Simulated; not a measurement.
# Hybrid functionals on random alloy of the monolayer 2H MoS2-MoSe2 line, x = 0.12 (75 atoms), part 2 of 2

What does exact exchange change in random alloy of the monolayer 2H MoS2-MoSe2 line, x = 0.12 (75 atoms)?

Kohn-Sham DFT, PBE, PAW (set soft_2), plane waves.

The cell: 25 Mo, 44 S and 6 Se. The host structure and its lattice constant were typed by rule, without a check against the phase diagram. Only the Γ point is sampled, in a cell whose shortest periodic width is 14 Å.

So far. Step 3 (Functional HSE06): Forces differ from the reference by 254 meV/Å r.m.s., 36 % of their size; the gap by +0.61 eV. It took 9.6 min and 29 cycles; the reference's time can't be set against it, since the two runs asked for unlike analyses.

## Step 4: Functional LDA

LDA has no gradient correction and tends to overbind.

This step: Kohn-Sham DFT, LDA, PAW (set soft_2), plane waves.

Input file input.yaml:

```yaml
crystal:
  lattice:
    - [15.9875, 0.0, 0.0]
    - [-7.99375, 13.84558, 0.0]
    - [0.0, 0.0, 18.5]
  atoms:
    [... the 75 atom lines of step 2 ...]
kpoints:
  mp_grid: { grid: [1, 1, 1] }
hamiltonian:
  xc: lda
scf:
  occupations: { method: fixed }
output:
  forces: true
  populations: true
  dos:
    method: { smearing: { sigma: 0.08 } }
    de: 0.1
    projected: { site_lists: { Mo: [Mo], S: [S], Se: [Se] } }
  eigenvalues: true
```

On the command line:

```console
dft run input.yaml --threads 8 --pin off --max-ram 15872MiB --backend cpu --events-out ev --progress --plain --runs-dir out
```

Numbers of over 12 decimals in the logs are rounded to 6 here.

The program printed:

```text
[...]
Crystal: 75 atoms, lattice volume = 4095.090 Å³
Basis set: ecut = 420 eV, 80065 PW (Γ)
Bands: 430, of which v1, the nominal top of the filled ones, is band 355 counted from 1 (354 counted from 0)
Symmetry: 1 space group operations
[...]
k-points: 1
[...]
SCF iter   1: F=—  HF=-191695.907183 eV  |F-HF|=—  |Δ(HF+E_count)|=         —  Δρ=4.48e-3  dr2=7.24e-1  ethr=1.77e-3  ⟨swp⟩=6.0  Hψ=1595  notcnv=0  defer=59
[...]
SCF iter  13: F=-191695.918015 eV  HF=-191695.918015 eV  |F-HF|=3.99e-9  |Δ(HF+E_count)|=   9.90e-9  Δρ=5.30e-7  dr2=3.23e-8  ethr=1.41e-11  ⟨swp⟩=13.0  Hψ=2143  notcnv=0
SCF 1 converged in 13 iterations: F = -191695.918015 eV  dr2 = 3.23e-8
[...]
SCF converged after 13 iterations
Free energy (F): -191695.918015 eV
[...]
Internal energy: -191695.918015 eV  (E = F + TS)
E sigma→0 (E₀):  -191695.918015 eV
Fermi energy:    -0.723837 eV
[...]
--- Forces (eV/Å), atoms counted from 1 ---
  atom   1  Mo    -0.62807125     0.16812893    -0.27073440
  atom   2  S      0.10924918    -0.15495538     0.02121626
  atom   3  S     -0.12769586     0.18169175     0.86954284
  atom   4  Mo    -0.82007937    -1.00384113     1.97352953
  atom   5  S     -0.13288302     0.16135094    -1.22497873
  atom   6  Se     0.41443711     0.14690299    -1.68913119
  atom   7  Mo    -0.89030823    -0.39123212     1.55909189
  atom   8  S     -0.30141181    -0.03281220    -1.11355359
  atom   9  Se    -0.29290561     0.51219177    -1.79821174
  atom  10  Mo     0.20967030    -0.42152291    -0.18272829
  atom  11  S      0.01513424     0.07377498    -0.73070228
  atom  12  S     -0.03230378     0.15702410     1.00441929
  atom  13  Mo     0.43017066    -0.24515686    -0.67024586
  atom  14  S     -0.22181502     0.00644800    -0.35542724
[...]
atom  74  S     -0.03758315    -0.23503609    -0.77915788
  atom  75  S     -0.25648970    -0.20110083     1.36685460
  max |Σ_I F_I| component: 1.40e-3 eV/Å
--- Band table (eV) ---
[...]
--- Löwdin populations: 75 sites ---
  site symbol       q [e]
     0     Mo     13.6747
     1      S      6.0414
     2      S      6.0771
[...]
74      S      6.0721
  spilling = 0.006974 (of n_electrons = 710.000000)
```

The job ended after 34 s (8 threads of Arm Neoverse V2, shared host; peak memory 4.6 GiB; 4.4 min of CPU time).

Forces differ from the reference by 291 meV/Å r.m.s., 42 % of their size; the gap by -0.018 eV.

## Step 5: Functional PBEsol

PBEsol restores the gradient expansion of exchange for slowly varying densities and usually gives shorter bonds in solids than PBE.

This step: Kohn-Sham DFT, PBEsol, PAW (set soft_2), plane waves.

input.yaml: that of step 4 with these lines changed.

```diff
@@ -10,3 +10,3 @@
 hamiltonian:
-  xc: lda
+  xc: pbesol
 scf:
```

The program printed:

```text
[...]
Crystal: 75 atoms, lattice volume = 4095.090 Å³
Basis set: ecut = 420 eV, 80065 PW (Γ), exchange–correlation on 216×216×250 points (8 copies of the dense FFT grid, shifted against one another)
Bands: 430, of which v1, the nominal top of the filled ones, is band 355 counted from 1 (354 counted from 0)
Symmetry: 1 space group operations
[...]
k-points: 1
[...]
SCF iter   1: F=—  HF=-193984.386840 eV  |F-HF|=—  |Δ(HF+E_count)|=         —  Δρ=3.89e-3  dr2=6.76e-1  ethr=1.77e-3  ⟨swp⟩=6.0  Hψ=1595  notcnv=0  defer=61
[...]
SCF iter  13: F=—  HF=-193984.469231 eV  |F-HF|=—  |Δ(HF+E_count)|=  2.04e-10  Δρ=1.15e-6  dr2=1.00e-7  ethr=7.41e-11  ⟨swp⟩=2.0  Hψ=540  notcnv=0  defer=51
SCF iter  14: F=-193984.469231 eV  HF=-193984.469231 eV  |F-HF|=4.57e-8  |Δ(HF+E_count)|=   4.73e-8  Δρ=5.80e-7  dr2=1.45e-8  ethr=1.41e-11  ⟨swp⟩=14.0  Hψ=1963  notcnv=0
SCF 1 converged in 14 iterations: F = -193984.469231 eV  dr2 = 1.45e-8
[...]
SCF converged after 14 iterations
Free energy (F): -193984.469231 eV
[...]
Internal energy: -193984.469231 eV  (E = F + TS)
E sigma→0 (E₀):  -193984.469231 eV
Fermi energy:    -0.535678 eV
[...]
Σ components = -193984.469231   (vs F -193984.469231, Δ=0.00e0)
--- Forces (eV/Å), atoms counted from 1 ---
  atom   1  Mo    -0.64386156     0.17029362    -0.27987287
  atom   2  S      0.11005179    -0.15753306     0.27577602
  atom   3  S     -0.12758942     0.18870431     0.63212189
  atom   4  Mo    -0.84115859    -1.02468423     2.01679987
[...]
atom  75  S     -0.26314350    -0.20657273     1.13472671
  max |Σ_I F_I| component: 3.15e-5 eV/Å
--- Band table (eV) ---
[...]
--- Löwdin populations: 75 sites ---
  site symbol       q [e]
     0     Mo     13.6707
     1      S      6.0422
     2      S      6.0783
[...]
74      S      6.0731
  spilling = 0.007067 (of n_electrons = 710.000000)
```

Wall time 35 s (8 threads); peak memory 5 GiB; 4.5 min of CPU time.

Forces differ from the reference by 175 meV/Å r.m.s., 25 % of their size; the gap by -0.005 eV.

## Step 6: Cost against change

Each row is set against the plane-wave reference (Kohn-Sham DFT, PBE, PAW (set soft_2), plane waves; r.m.s. force component 0.699 eV/Å). Times are for 8 threads of Arm Neoverse V2, shared host. The reference's time includes grids, which some other runs skip.

| run | Δ force, r.m.s. (meV/Å) | share of r.m.s. force (%) | Δ gap (eV) | cycles | time | host memory (GiB) |
| --- | --- | --- | --- | --- | --- | --- |
| reference | - | - | - | 12 | 36 s | 5.0 |
| functional HSE06 | 254 | 36.3 | 0.613 | 29 | 9.6 min | 12 |
| functional LDA | 291 | 41.6 | -0.0176 | 13 | 34 s | 4.6 |
| functional PBEsol | 175 | 25.0 | -0.005 | 14 | 35 s | 5.0 |

## Step 7: The reference in detail

With the settings judged, the reference run is read for its physics.

Length of the force by element:

| element | coordination | atoms | mean length of the force (eV/Å) | spread | least | most |
| --- | --- | --- | --- | --- | --- | --- |
| Mo | all | 25 | 1.28 | 0.754 | 0.337 | 3.38 |
| S | all | 44 | 0.529 | 0.232 | 0.120 | 0.974 |
| Se | all | 6 | 2.58 | 0.197 | 2.27 | 2.87 |

Löwdin charges by element (they lack the spilled electrons, 0.066 e an atom on average):

| element | coordination | atoms | mean charge (e) | spread | least | most |
| --- | --- | --- | --- | --- | --- | --- |
| Mo | all | 25 | 0.325 | 0.0335 | 0.245 | 0.355 |
| S | all | 44 | -0.0813 | 0.0125 | -0.108 | -0.0527 |
| Se | all | 6 | 0.0617 | 0.0127 | 0.0452 | 0.0825 |

Charge against the make-up of the first shell:

| Se neighbours of Mo | atoms | mean charge (e) |
| --- | --- | --- |
| 0 | 14 | 0.349 |
| 1 | 7 | 0.316 |
| 2 | 1 | 0.288 |
| 3 | 3 | 0.249 |

Density of states as counts of states in windows of 1 eV (from the Fermi level), total and the larger projections:

| from (eV) | to (eV) | total | S p | Mo d | Se p | S s |
| --- | --- | --- | --- | --- | --- | --- |
| -14 | -13 | 12.1 | 0.3 | 0.2 | 0.1 | 6.0 |
| -13 | -12 | 63.9 | 1.5 | 6.3 | 0.3 | 45.2 |
| -12 | -11 | 22.1 | 0.3 | 3.4 | 0.0 | 17.8 |
| -11 | -6 | 0.0 | 0.0 | 0.0 | 0.0 | 0.0 |
| -6 | -5 | 38.2 | 20.0 | 10.8 | 4.1 | 0.8 |
| -5 | -4 | 46.9 | 26.8 | 14.9 | 2.7 | 1.0 |
| -4 | -3 | 77.6 | 41.7 | 23.1 | 5.0 | 3.8 |
| -3 | -2 | 58.8 | 31.9 | 21.2 | 3.5 | 0.5 |
| -2 | -1 | 70.7 | 47.4 | 14.9 | 5.5 | 1.5 |
| -1 | 0 | 56.7 | 16.9 | 34.0 | 3.2 | 0.6 |
| 0 | 1 | 1.2 | 0.4 | 0.7 | 0.1 | 0.0 |
| 1 | 2 | 10.3 | 2.9 | 6.6 | 0.2 | 0.1 |
| 2 | 3 | 101.5 | 29.7 | 62.3 | 3.3 | 1.8 |

The curve was stored every 0.10 eV, coarse against its broadening of 0.08 eV, so these counts are rough.

With fixed occupations the program's Fermi level is the highest filled level; weight inside the gap is the broadening of levels at its edges.

Between -26 and -14 eV lie 2 more states.

The stored curve holds about 450 of the 710 electrons; the rest, give or take the few that broadening carries across the Fermi level, lie in deeper levels below its range.

The levels nearest the highest filled one (over half full), pooled over k-points and spins:

```csv
level less the highest filled one (eV),occupation
-0.214,2
-0.188,2
-0.167,2
-0.161,2
-0.132,2
0,2
1.93,0
1.94,0
1.97,0
1.97,0
1.98,0
2.00,0
```

Planar average of the electrostatic potential energy along the normal, with the Fermi level as zero, after a running mean with a triangular window 4 Å wide at its base:

```
height (Å)  potential energy (eV)
       0.0                   5.91
       0.6                   5.90
       1.0                   5.90
       1.6                   5.89
       2.1                   5.89
       2.7                   5.89
       3.1                   5.88
       3.7                   5.87
       4.1                   5.86
       4.7                   5.79
       5.2                   5.54
       5.8                   4.47
       6.4                   2.41
       6.8                   0.27
       7.4                  -3.34
       7.8                  -6.07
       8.4                  -8.93
       8.9                 -10.41
       9.5                 -10.72
       9.9                  -9.53
      10.5                  -6.92
      11.0                  -4.31
      11.5                  -0.54
      12.0                   1.82
      12.6                   4.14
      13.2                   5.46
      13.6                   5.82
      14.2                   5.92
      14.7                   5.93
      15.2                   5.93
      15.7                   5.93
      16.3                   5.92
      16.7                   5.92
      17.3                   5.91
      17.8                   5.91
      18.4                   5.91
```

Electrostatic potential energy in the ca plane at fractional y = 0.263, with atoms of S and Se within 0.2 Å of it. With pseudopotentials it is smooth inside the atoms' cores, unlike the true potential.

Ten even steps from '0' (-28 eV) to '9' (5 eV), each cell a mean:
```
99999999999999997323677741148999999999999999
99999999999999994000388710017999999999999999
99999999999999997212677752258999999999999999
99999999999999999888632478899999999999999999
99999999999999999877643577889999999999999999
99999999999999997201577730038999999999999999
99999999999999994000388710017999999999999999
99999999999999998434666763369999999999999999
99999999999999999988631478999999999999999999
99999999999999999767754676789999999999999999
99999999999999995000588720038999999999999999
99999999999999994000488610028999999999999999
99999999999999998656765665589999999999999999
99999999999999999988632478899999999999999999
99999999999999998545665664468999999999999999
99999999999999984453378625536999999999999999
99999999999999985343477634437999999999999999
99999999999999998656654666679999999999999999
99999999999999999888631478899999999999999999
99999999999999997444666763369999999999999999
99999999999999983464378710007999999999999999
99999999999999985343577730038999999999999999
99999999999999998767633577889999999999999999
99999999999999999988622578899999999999999999
```
Columns run along c (18.5 Å; values clipped at the 3rd and 97th percentile), rows up along a (16.0 Å). Atoms in or near the plane, at fractional coordinates: S at (0.59, 0.13), Se at (0.41, 0.13), Se at (0.59, 0.33), Se at (0.42, 0.33), S at (0.58, 0.53), S at (0.41, 0.53), S at (0.59, 0.73), S at (0.42, 0.73), S at (0.59, 0.94), S at (0.42, 0.93).

Valence density in the ca plane at fractional y = 0.263, with atoms of S and Se within 0.2 Å of it. It is the smooth field of the valence electrons, not physical close to the nuclei.

Ten steps, logarithmic in the rise over the least value, from '0' (0 e/Å³) to '9' (26 e/Å³), each cell a mean:
```
00000000000000001233211233321000000000000000
00000000000000012323211232232000000000000000
00000000000000002333211223321000000000000000
00000000000000000111123211100000000000000000
00000000000000000111222211110000000000000000
00000000000000002333211233321000000000000000
00000000000000012323311232232000000000000000
00000000000000001232221223221000000000000000
00000000000000000011123211100000000000000000
00000000000000001122222222210000000000000000
00000000000000012333211233331000000000000000
00000000000000012323211232331000000000000000
00000000000000001222222222210000000000000000
00000000000000000011123211100000000000000000
00000000000000001222222223321000000000000000
00000000000000013797311248952000000000000000
00000000000000012686311247741000000000000000
00000000000000001122222222210000000000000000
00000000000000000011123211100000000000000000
00000000000000001343221223221000000000000000
00000000000000013797311232232000000000000000
00000000000000012575211233321000000000000000
00000000000000000122222211110000000000000000
00000000000000000111233211100000000000000000
```
Columns run along c (18.5 Å), rows up along a (16.0 Å). Atoms in or near the plane, at fractional coordinates: S at (0.59, 0.13), Se at (0.41, 0.13), Se at (0.59, 0.33), Se at (0.42, 0.33), S at (0.58, 0.53), S at (0.41, 0.53), S at (0.59, 0.73), S at (0.42, 0.73), S at (0.59, 0.94), S at (0.42, 0.93).

Mean Löwdin charges: Mo +0.33, S -0.08, Se +0.06 e (they miss 0.69 % of the electrons, so they add up to more than the cell's charge). Charges this small depend on the projection, at times even in sign. The charge on Mo changes by -0.033 e for each Se neighbour that takes the place of another kind, on average. The largest share in the top eV of filled states is Mo d (61 % of the projected weight), and in the lowest eV of empty states Mo d (64 % of the projected weight). The potential stands 5.93 eV above the highest filled level over the upper face and 5.88 eV under the lower one, a reading of the ionisation potential at this level on the run's k-points, but a rough one: there is no dipole correction, and the values are taken inside the vacuum, not at the faces.

## Step 8: Structure statistics

These statistics describe the geometry on which the runs were made.

Normalised to the volume that the atoms fill. Pair distribution functions g(r), in bins of 0.2 Å:

```
r (Å)  total   S-S  S-Mo  S-Se  Mo-Mo  Mo-Se  Se-Se
 2.30   0.55  0.00  1.26  0.00   0.00   1.09   0.00
 2.50   3.60  0.00  8.10  0.00   0.00   8.25   0.00
 2.70   0.00  0.00  0.00  0.00   0.00   0.00   0.00
 2.90   0.00  0.00  0.00  0.00   0.00   0.00   0.00
 3.10   2.35  3.99  0.00  1.91   6.45   0.00  12.70
 3.30   1.67  2.52  0.00  3.19   4.38   0.00   2.46
 3.50   0.00  0.00  0.00  0.00   0.00   0.00   0.00
 3.70   0.00  0.00  0.00  0.00   0.00   0.00   0.00
 3.90   0.40  0.00  0.88  0.00   0.00   1.17   0.00
 4.10   1.12  0.00  2.56  0.00   0.00   2.26   0.00
 4.30   0.00  0.00  0.00  0.00   0.00   0.00   0.00
 4.50   1.21  2.74  0.00  2.77   0.00   0.00   2.50
 4.70   0.00  0.00  0.00  0.00   0.00   0.00   0.00
 4.90   0.00  0.00  0.00  0.00   0.00   0.00   0.00
 5.10   1.85  0.00  4.17  0.00   0.00   4.07   0.00
 5.30   0.02  0.00  0.03  0.00   0.00   0.11   0.00
 5.50   1.18  1.75  0.00  1.82   3.56   0.00   1.68
 5.70   0.02  0.05  0.00  0.00   0.05   0.00   0.00
 5.90   0.00  0.00  0.00  0.00   0.00   0.00   0.00
 6.10   0.00  0.00  0.00  0.00   0.00   0.00   0.00
 6.30   1.00  1.78  0.00  2.28   1.56   0.00   0.63
 6.50   0.50  0.91  0.00  0.55   1.15   0.00   1.24
 6.70   0.05  0.00  0.12  0.00   0.00   0.07   0.00
 6.90   1.00  0.00  2.24  0.00   0.00   2.29   0.00
 7.10   0.48  1.06  0.00  1.16   0.00   0.00   0.51
 7.30   0.01  0.02  0.00  0.00   0.00   0.00   0.00
 7.50   0.41  0.00  0.93  0.00   0.00   0.96   0.00
 7.70   0.02  0.00  0.04  0.00   0.00   0.00   0.00
```

Bonds by pair of elements; cutoffs follow the first minimum of g(r), held within bounds set by covalent radii, and pairs that aren't listed don't count as bonded:

| pair A-B | cutoff (Å) | bonds | mean length (Å) | spread (Å) | shortest (Å) | B about A | A about B |
| --- | --- | --- | --- | --- | --- | --- | --- |
| S-Mo | 3.03 | 132 | 2.43 | 0.026 | 2.37 | 3 | 5.28 |
| Mo-Se | 3.21 | 18 | 2.43 | 0.026 | 2.39 | 0.72 | 3 |

How many atoms have how many bonded neighbours:

```csv
element,mean,3,6
Mo,6,0,25
S,3,44,0
Se,3,6,0
```

First main peaks of g(r), for some of the pairs, lie near 3.19 Å (S-S), 2.43 Å (S-Mo), 3.20 Å (S-Se), 3.20 Å (Mo-Mo), 2.43 Å (Mo-Se) and 3.18 Å (Se-Se). With the cutoffs above, all Mo atoms have 6, all S atoms have 3 and all Se atoms have 3 bonded neighbours.

A closer look about Mo22, which bears the longest force: 13 atoms, nearest first, numbered in the order of the input, with positions taken from that point.

| atom | x | y | z | distance (Å) | bonds | Löwdin charge (e) | Fx | Fy | Fz (eV/Å) |
| --- | --- | --- | --- | --- | --- | --- | --- | --- | --- |
| Mo22 | 0.00 | 0.00 | 0.00 | 0.00 | 6 | 0.25 | 0.27 | -0.45 | 3.34 |
| Se9 | -1.57 | 0.90 | -1.58 | 2.40 | 3 | 0.06 | -0.31 | 0.54 | -2.55 |
| Se24 | 1.58 | 0.88 | -1.59 | 2.41 | 3 | 0.05 | 0.22 | 0.82 | -2.34 |
| S8 | -1.57 | 0.93 | 1.59 | 2.42 | 3 | -0.08 | -0.32 | -0.03 | -0.52 |
| Se6 | -0.02 | -1.86 | -1.59 | 2.45 | 3 | 0.05 | 0.43 | 0.14 | -2.44 |
| S5 | 0.00 | -1.86 | 1.60 | 2.46 | 3 | -0.09 | -0.14 | 0.16 | -0.63 |
| S23 | 1.63 | 0.94 | 1.62 | 2.48 | 3 | -0.11 | -0.23 | -0.14 | -0.94 |
| Mo4 | -1.60 | -2.75 | -0.04 | 3.18 | 6 | 0.32 | -0.87 | -1.05 | 2.05 |
| Mo7 | -3.19 | 0.00 | -0.02 | 3.19 | 6 | 0.32 | -0.93 | -0.40 | 1.63 |
| Mo40 | 1.57 | 2.78 | 0.01 | 3.20 | 6 | 0.33 | 0.65 | 0.28 | 0.90 |
| Mo19 | 1.60 | -2.77 | 0.02 | 3.20 | 6 | 0.25 | -0.91 | -1.34 | 0.39 |
| Mo37 | 3.20 | -0.01 | -0.03 | 3.20 | 6 | 0.25 | 0.92 | 1.73 | 2.04 |
| Mo25 | -1.59 | 2.78 | 0.01 | 3.20 | 6 | 0.31 | -0.21 | 0.54 | 0.52 |

The column of bonds counts only the pairs S-Mo within 3.03 Å, Mo-Se within 3.21 Å; other neighbours, such as metal atoms beside each other in a compound, aren't counted, and periodic images can show an atom twice.

## Step 9: Outcome

```
free energy per atom                             : -2619.5811 eV/atom
r.m.s. force component                           : 0.6992 eV/Å
gap (highest filled to lowest empty level) : 1.93 eV
potential in mid-vacuum, over the Fermi level    : 5.906 eV
wall time of the 4 DFT runs                      : 11 min
```

In words: In order of size, the gap is 1.91 eV (LDA), 1.93 eV (PBEsol), 1.93 eV (PBE) and 2.54 eV (HSE06). Among the changes of functional, dispersion, potentials or spin set against this reference, functional LDA moves the forces most, by 291 meV/Å r.m.s. (42 %). The gap changes by +0.61 eV with HSE06.

The highest filled and lowest empty levels differ by 1.93 eV at Γ alone; the mesh holds the band edges only if they fold onto it, so the gap at this level can be narrower or closed, and states at the surface or the caps may set it. The potential stands 5.93 eV above the highest filled level over the upper face and 5.88 eV under the lower one, a reading of the ionisation potential at this level on the run's k-points, but a rough one: there is no dipole correction, and the values are taken inside the vacuum, not at the faces. With the cutoffs above, all Mo atoms have 6, all S atoms have 3 and all Se atoms have 3 bonded neighbours.

What to keep in mind: The geometry was built by rule, was displaced at random and isn't relaxed at this level: its force components are 0.70 eV/Å r.m.s.

[Logs are printed without paths, hosts, clocks, repeated set-up lines and the standing remarks that a program may print on its own settings, such as how far it seeks lower states.]

[Hosts, paths, dates, database ids (printed as entryN), source tags and the programs' standing remarks are cut or masked in the printed files.]
